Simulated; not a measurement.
Records of electronic-structure calculations.

```
! title: Work function of Na(111): what the settings cost and change
! method: plane-wave DFT, PBE, built-in PAW (and 6 further levels or steps)
! program: unnamed code
! settings of one run: metal Na, face 111, setting PBE, built-in PAW (420 eV)
! cost: 10 runs, 33 min in all on 2 threads of Arm Neoverse N1, shared host (the runs of this entry)
! notes: The program’s warnings: xc potential rough in thin density. The ladder’s slabs use the tabulated experimental lattice constant (two decimals; a low-temperature value for the alkali metals).
! work function, PBE, built-in PAW (420 eV): 2.582 eV
! work function, LDA, built-in PAW (420 eV): 2.701 eV
! work function, RPBE, built-in PAW (420 eV): 2.512 eV
! work function, r2SCAN, built-in PAW (500 eV): 2.554 eV
! work function, PBE, all layers relaxed: 2.611 eV
CELL_PARAMETERS angstrom
5.98212 0.00000 0.00000
2.99106 5.18067 0.00000
0.00000 0.00000 30.21096
ATOMIC_POSITIONS crystal
Na 0.66667 0.66667 0.29791
Na 0.00000 0.00000 0.33832
Na 0.33333 0.33333 0.37874
Na 0.66667 0.66667 0.41916
Na 0.00000 0.00000 0.45958
Na 0.33333 0.33333 0.50000
Na 0.66667 0.66667 0.54042
Na 0.00000 0.00000 0.58084
Na 0.33333 0.33333 0.62126
Na 0.66667 0.66667 0.66168
Na 0.00000 0.00000 0.70209
```

[Logs are printed without paths, hosts, clocks, repeated set-up lines and the standing remarks that a program may print on its own settings, such as how far it seeks lower states.]

[Hosts, paths, dates, database ids (printed as entryN), source tags and the programs' standing remarks are cut or masked in the printed files.]

[Maps of the electrostatic potential energy from the program leave out the sawtooth potential of an applied field or a dipole correction, so their vacuum need not be flat; planar profiles and work functions include it.]
